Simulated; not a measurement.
# SiC/TaC: a contact from a semiconductor to a metal, part 2 of 3

Wanted: barrier heights, local density of states and T(E) for SiC/TaC. The semiconductor is SiC zinc blende(111), undoped, with its far face capped by hydrogen, and the metal is TaC rock salt(111), with SiC wurtzite(0001) between them (whole bilayers). After relaxation the nearest pair at the metal is Ta–C at 2.69 Å, along the normal. The common net has a side of 3.097 Å, which strains the semiconductor by +0.0 %, the layer between by +0.2 % and the metal by -2.2 %, against typed lattice constants near PBE's. The first steps treat the bulk crystals alone.

PBE DFT, plane waves, PAW files (the session's first sound run).

So far, transmission at the Fermi level (a spin, zone mean): step 5 (T(E) from the semiconductor into the metal, atomic planes …) 0.00124. Also channels of the lower lead: step 5 0.0278.

### 6. The contact's transmission, atomic planes in the barrier 16, gap between the electrodes 22.32 Å

System of this step: SiC/TaC. The cell holds 44 atoms: 21 C, 15 Si, 7 Ta and 1 H. Its edges and angles: a = 3.097 Å, b = 3.097 Å, c = 68.981 Å, α = 90.0°, β = 90.0°, γ = 120.0°. Regions: left electrode, 14 atoms (7 C and 7 Si); barrier, 16 atoms (8 C and 8 Si); right electrode, 13 atoms (7 Ta and 6 C). Vacuum lies along c.

A thicker layer between them.

input.yaml reads:

```yaml
crystal:
  lattice:
    - [3.097, 0.0, 0.0]
    - [-1.5485, 2.6820806755, 0.0]
    - [0.0, 0.0, 68.9807473622]
  atoms:
    - { symbol: C, position: [0.66666667, 0.33333333, 0.1174240685] }
    - { symbol: Si, position: [0.0, 0.0, 0.1265876302] }
    - { symbol: C, position: [0.0, 0.0, 0.1540817233] }
    - { symbol: Si, position: [0.33333333, 0.66666667, 0.163245285] }
    - { symbol: C, position: [0.33333333, 0.66666667, 0.1907393782] }
    - { symbol: Si, position: [0.66666667, 0.33333333, 0.1999029399] }
    - { symbol: C, position: [0.66666667, 0.33333333, 0.2273970331] }
    - { symbol: Si, position: [0.0, 0.0, 0.2365605948] }
[... 32 atom lines left out ...]
    - { symbol: Ta, position: [0.66666667, 0.33333333, 0.8604717743] }
    - { symbol: C, position: [0.0, 0.0, 0.8794970921] }
    - { symbol: Ta, position: [0.33333333, 0.66666667, 0.89852241] }
    - { symbol: H, position: [0.66666667, 0.33333333, 0.10147759] }
kpoints:
  mp_grid: { grid: [12, 12, 1] }
scf:
  occupations: { method: fermi_dirac, width: 0.1 }
  max_iter: 150
hamiltonian:
  xc: pbe
efield:
  axis: 3
  dipole_correction: true
output:
  transmission:
    kmesh: [18, 18]
    e_range: [-2.5, 2.5]
    de: 0.05
    leads: [[5, 7], [36, 38]]
  dos: { projected: true, e_range: [-6, 5], de: 0.05 }
  write_potential: true
  write_density: true
  volumetric_format: npy
```

Run with:

```
$ dft run input.yaml --threads 4 --pin off --max-ram 16384MiB --backend cpu --events-out ev --progress --plain --runs-dir out
```

The job ended after 3.9 min (4 threads of Arm Neoverse V2, shared host; peak memory 3.2 GiB).

Numbers from this step:

- free energy: -84360.3910 eV
- Fermi energy: 10.68 eV
- transmission at the Fermi level (a spin, zone mean): 3.04e-5
- potential step in the lower lead: 105.2 meV

One spin. The transmission, zone mean by energy, zero at the Fermi level:

| energy (eV) | transmission, zone mean |
| --- | --- |
| -2.50 | 0.0316 |
| -2.35 | 0.0184 |
| -2.15 | 0.00595 |
| -2.00 | 0.00168 |
| -1.80 | 1.2e-4 |
| -1.65 | 4.5e-5 |
| -1.45 | 0 |
| -1.30 | 0 |
| -1.10 | 0 |
| -0.95 | 0 |
| -0.80 | 0 |
| -0.60 | 0 |
| -0.45 | 0 |
| -0.25 | 0 |
| -0.10 | 8.0e-6 |
| 0.00 | 3.0e-5 |
| 0.10 | 5.5e-5 |
| 0.25 | 7.3e-5 |
| 0.45 | 2.4e-4 |
| 0.60 | 5.7e-4 |
| 0.80 | 0.00280 |
| 0.95 | 0.00978 |
| 1.10 | 0.0265 |
| 1.30 | 0.0318 |
| 1.35 | 0.0615 |
| 1.45 | 0.0837 |
| 1.55 | 0.0911 |
| 1.65 | 0.163 |
| 1.80 | 0.140 |
| 2.00 | 0.141 |
| 2.05 | 0.191 |
| 2.15 | 0.179 |
| 2.30 | 0.206 |
| 2.35 | 0.206 |
| 2.50 | 0.209 |

One spin. Open channels, zone mean against energy, zero at the Fermi level:

| energy (eV) | lower lead | upper lead |
| --- | --- | --- |
| -2.400 | 0.861 | 0.407 |
| -2.200 | 0.620 | 0.333 |
| -2.000 | 0.435 | 0.333 |
| -1.800 | 0.287 | 0.361 |
| -1.600 | 0.120 | 0.590 |
| -1.400 | 0 | 0.664 |
| -1.200 | 0 | 0.830 |
| -1.000 | 0 | 0.861 |
| -0.800 | 0 | 0.972 |
| -0.600 | 0 | 1.02 |
| -0.400 | 0 | 1.07 |
| -0.200 | 0 | 1.13 |
| 0.000 | 0.0278 | 1.20 |
| 0.200 | 0.0648 | 1.33 |
| 0.400 | 0.120 | 1.37 |
| 0.600 | 0.139 | 1.46 |
| 0.800 | 0.213 | 1.49 |
| 1.000 | 0.306 | 1.67 |
| 1.200 | 0.343 | 1.78 |
| 1.400 | 0.361 | 1.80 |
| 1.600 | 0.472 | 1.64 |
| 1.800 | 0.528 | 1.88 |
| 2.000 | 0.602 | 2.10 |
| 2.200 | 0.639 | 2.14 |
| 2.400 | 0.806 | 2.27 |

Transmission over k1 and k2. At 0.0000 eV from the Fermi level.

Ten even steps from '_' (0.00 × 1e-3) to '@' (1.25 × 1e-3):
```
__@@______________@@________________
____________________________________
____________________________________
____________________________________
____________________________________
____________________________________
____________________________________
____________________________________
**@@______________________________@@
____________________________________
____________________________________
____________________________________
____________________________________
____________________________________
____________________________________
____________________________________
__________________@@______________@@
**________________**________________
```
Columns: k1 (b1) from -0.5 to 0.444; rows upwards: k2 (b2) from -0.5 to 0.444.

Projected DOS an atom over height of the atomic layer and energy from the Fermi level. Layers: H C Si C Si C Si C Si C Si C Si C Si C Si C Si C Si C Si C Si C Si C Si C Si Ta C Ta C Ta C Ta C Ta C Ta C Ta; projections on atoms miss part of the total, and the computed bands can run out at the top of the range; a column is the mean of 3 neighbouring layers, the last of those left over.

Values in states/eV, 22 rows by 15 columns, each cell a mean:
```
0.25 0.24 0.26 0.20 0.26 0.26 0.42 0.39 0.47 0.30 0.57 0.35 0.25 0.35 0.40
0.27 0.28 0.38 0.31 0.37 0.29 0.35 0.26 0.36 0.30 0.63 0.77 0.56 0.72 0.33
0.28 0.30 0.32 0.25 0.31 0.27 0.31 0.22 0.27 0.22 0.49 0.98 0.74 1.14 0.87
0.19 0.25 0.35 0.32 0.33 0.27 0.36 0.30 0.37 0.29 0.47 0.98 0.65 1.01 0.67
0.17 0.14 0.15 0.16 0.24 0.24 0.29 0.26 0.33 0.27 0.50 0.95 0.54 1.00 0.68
0.11 0.14 0.15 0.12 0.15 0.21 0.29 0.25 0.28 0.22 0.54 0.90 0.56 0.84 1.14
0.04 0.10 0.10 0.12 0.16 0.21 0.31 0.25 0.29 0.25 0.52 0.67 0.37 0.60 0.73
0.02 0.07 0.08 0.06 0.08 0.09 0.11 0.11 0.16 0.17 0.50 0.53 0.36 0.50 0.54
0.01 0.04 0.06 0.06 0.09 0.06 0.03 0.03 0.05 0.11 0.48 0.47 0.31 0.42 0.39
0.00 0.01 0.02 0.02 0.03 0.01 0.00 0.00 0.01 0.05 0.34 0.40 0.30 0.35 0.50
0.00 0.00 0.00 0.00 0.01 0.00 0.00 0.00 0.00 0.04 0.27 0.36 0.24 0.29 0.91
0.00 0.00 0.00 0.00 0.00 0.00 0.00 0.00 0.00 0.02 0.16 0.22 0.23 0.23 0.81
0.02 0.02 0.00 0.00 0.00 0.00 0.00 0.00 0.00 0.01 0.10 0.15 0.17 0.24 0.50
0.15 0.19 0.13 0.17 0.05 0.03 0.01 0.01 0.00 0.05 0.28 0.22 0.23 0.30 0.48
0.21 0.38 0.26 0.35 0.17 0.20 0.10 0.14 0.06 0.12 0.31 0.20 0.21 0.15 0.13
0.32 0.64 0.43 0.58 0.33 0.37 0.21 0.32 0.17 0.22 0.20 0.17 0.13 0.14 0.15
0.34 0.63 0.41 0.62 0.45 0.61 0.39 0.55 0.38 0.49 0.57 0.26 0.25 0.25 0.30
0.34 0.63 0.48 0.61 0.46 0.70 0.58 0.77 0.49 0.54 0.44 0.36 0.43 0.47 0.71
0.33 0.65 0.52 0.61 0.48 0.61 0.47 0.64 0.51 0.60 0.63 0.72 0.71 0.74 0.93
0.31 0.57 0.43 0.58 0.46 0.59 0.45 0.56 0.48 0.60 0.88 1.46 1.46 1.44 0.89
0.33 0.41 0.34 0.43 0.41 0.49 0.38 0.50 0.40 0.56 0.65 1.00 1.08 0.92 0.55
0.38 0.34 0.34 0.39 0.35 0.42 0.35 0.43 0.35 0.43 0.44 0.45 0.39 0.42 0.43
```
Columns: height of the atomic layer (Å) from 7.94 to 61.3 (not evenly spaced); rows upwards: energy from the Fermi level (eV) from -6 to 5.

The semiconductor's channels close between -1.50 and -0.10 eV. In the worse lead the potential repeats within 105 meV, which the program flags as too much for a lead, so a field runs through the lead, as a polar stacking gives, or the lead is short. At one or more of this run's solves the program warned of density in the dipole ramp over its bound, where dipole, forces and levels can be off.

### 7. The first cell with another functional

This step: PBEsol DFT, plane waves, PAW files; ballistic transmission by layer matching between semi-infinite leads.

System of this step: SiC/TaC. The cell holds 36 atoms: 17 C, 11 Si, 7 Ta and 1 H. Its edges and angles: a = 3.097 Å, b = 3.097 Å, c = 58.857 Å, α = 90.0°, β = 90.0°, γ = 120.0°. Regions: left electrode, 14 atoms (7 C and 7 Si); barrier, 8 atoms (4 C and 4 Si); right electrode, 13 atoms (7 Ta and 6 C). Vacuum lies along c.

The first cell is run again with another functional of like gap, which tests the alignment more than the gap.

input.yaml reads:

```yaml
crystal:
  lattice:
    - [3.097, 0.0, 0.0]
    - [-1.5485, 2.6820806755, 0.0]
    - [0.0, 0.0, 58.8568378834]
  atoms:
    - { symbol: C, position: [0.66666667, 0.33333333, 0.1376220723] }
    - { symbol: Si, position: [0.0, 0.0, 0.1483618497] }
    - { symbol: C, position: [0.0, 0.0, 0.180585176] }
    - { symbol: Si, position: [0.33333333, 0.66666667, 0.1913249534] }
    - { symbol: C, position: [0.33333333, 0.66666667, 0.2235482798] }
    - { symbol: Si, position: [0.66666667, 0.33333333, 0.2342880571] }
    - { symbol: C, position: [0.66666667, 0.33333333, 0.2665113835] }
    - { symbol: Si, position: [0.0, 0.0, 0.2772511609] }
[... 24 atom lines left out ...]
    - { symbol: Ta, position: [0.66666667, 0.33333333, 0.8364716551] }
    - { symbol: C, position: [0.0, 0.0, 0.8587695] }
    - { symbol: Ta, position: [0.33333333, 0.66666667, 0.8810673449] }
    - { symbol: H, position: [0.66666667, 0.33333333, 0.1189326551] }
kpoints:
  mp_grid: { grid: [12, 12, 1] }
scf:
  occupations: { method: fermi_dirac, width: 0.1 }
  max_iter: 150
hamiltonian:
  xc: pbesol
efield:
  axis: 3
  dipole_correction: true
output:
  transmission:
    kmesh: [18, 18]
    e_range: [-2.5, 2.5]
    de: 0.05
    leads: [[5, 7], [28, 30]]
  dos: { projected: true, e_range: [-6, 5], de: 0.05 }
  write_potential: true
  write_density: true
  volumetric_format: npy
```

Run time: 2.4 min. Hardware: 4 threads; peak memory 2.5 GiB.

Numbers from this step:

* free energy: -79703.6316 eV
* Fermi energy: 10.44 eV
* transmission at the Fermi level (a spin, zone mean): 0.001059
* potential step in the lower lead: 116.4 meV
* potential step in the upper lead: 32.6 meV

One spin. Table of transmission, zone mean by energy, zero at the Fermi level:

| energy (eV) | transmission, zone mean |
| --- | --- |
| -2.400 | 0.0268 |
| -2.200 | 0.0154 |
| -2.000 | 0.0105 |
| -1.800 | 0.00189 |
| -1.600 | 0.00148 |
| -1.400 | 0 |
| -1.200 | 0 |
| -1.000 | 0 |
| -0.800 | 0 |
| -0.600 | 0 |
| -0.400 | 0 |
| -0.200 | 0 |
| 0.000 | 0.00106 |
| 0.200 | 0.00115 |
| 0.400 | 0.00426 |
| 0.600 | 0.00599 |
| 0.800 | 0.0187 |
| 1.000 | 0.0739 |
| 1.200 | 0.0433 |
| 1.400 | 0.0361 |
| 1.550 | 0.127 |
| 1.600 | 0.0990 |
| 1.800 | 0.214 |
| 1.900 | 0.242 |
| 2.000 | 0.218 |
| 2.200 | 0.191 |
| 2.300 | 0.280 |
| 2.400 | 0.229 |

One spin. Open channels, zone mean against energy, zero at the Fermi level:

| energy (eV) | lower lead | upper lead |
| --- | --- | --- |
| -2.400 | 0.972 | 0.426 |
| -2.200 | 0.75 | 0.333 |
| -2.000 | 0.528 | 0.333 |
| -1.800 | 0.380 | 0.361 |
| -1.600 | 0.157 | 0.552 |
| -1.400 | 0.00309 | 0.664 |
| -1.200 | 0 | 0.824 |
| -1.000 | 0 | 0.861 |
| -0.800 | 0 | 0.972 |
| -0.600 | 0 | 1.02 |
| -0.400 | 0 | 1.08 |
| -0.200 | 0 | 1.15 |
| 0.000 | 0.0278 | 1.20 |
| 0.200 | 0.0648 | 1.31 |
| 0.400 | 0.120 | 1.37 |
| 0.600 | 0.176 | 1.46 |
| 0.800 | 0.213 | 1.47 |
| 1.000 | 0.306 | 1.65 |
| 1.200 | 0.343 | 1.78 |
| 1.400 | 0.361 | 1.80 |
| 1.600 | 0.472 | 1.64 |
| 1.800 | 0.528 | 1.88 |
| 2.000 | 0.602 | 2.10 |
| 2.200 | 0.639 | 2.14 |
| 2.400 | 0.843 | 2.27 |

Transmission over k1 and k2. At 0.0000 eV from the Fermi level.

Ten even steps from '_' (0.0000) to '@' (0.0504):
```
__@@______________@@________________
____________________________________
____________________________________
____________________________________
____________________________________
____________________________________
____________________________________
____________________________________
::@@______________________________@@
____________________________________
____________________________________
____________________________________
____________________________________
____________________________________
____________________________________
____________________________________
__________________@@______________@@
::________________::________________
```
Columns: k1 (b1) from -0.5 to 0.444; rows upwards: k2 (b2) from -0.5 to 0.444.

Projected DOS an atom over height of the atomic layer and energy from the Fermi level. Layers: H C Si C Si C Si C Si C Si C Si C Si C Si C Si C Si C Si Ta C Ta C Ta C Ta C Ta C Ta C Ta; projections on atoms miss part of the total, and the computed bands can run out at the top of the range; a column is the mean of 3 neighbouring layers, the last of those left over.

Ten even steps from '_' (0.00 states/eV) to '@' (1.55 states/eV), each cell a mean:
```
............::--::::..::
....::..::..::----++----
....::..::....----##==##
....::::::..::::==**--++
..____......::--==++--**
____..____....----++--##
________......------::++
____________..--::--::--
______________::::::::::
______________..::::..::
______________....::..==
__________________....==
__________________....::
........______........--
..::..::....__::......__
::==::--::::......______
::--::==::==::==........
::==----::==::--::::::==
::==------==----======++
::--::--::--::==@@@@@@**
::::::::::--::--******==
::::::::::::::::--::::::
```
Columns: height of the atomic layer (Å) from 7.94 to 50.5 (not evenly spaced); rows upwards: energy from the Fermi level (eV) from -6 to 5.

The semiconductor's channels close between -1.40 and -0.10 eV. In the worse lead the potential repeats within 116 meV, which the program flags as too much for a lead, so a field runs through the lead, as a polar stacking gives, or the lead is short. At one or more of this run's solves the program warned of density in the dipole ramp over its bound, where dipole, forces and levels can be off.

(Continued in part 3 of 3.)

[Logs are printed without paths, hosts, clocks, repeated set-up lines and the standing remarks that a program may print on its own settings, such as how far it seeks lower states.]

[Hosts, paths, dates, database ids (printed as entryN), source tags and the programs' standing remarks are cut or masked in the printed files.]
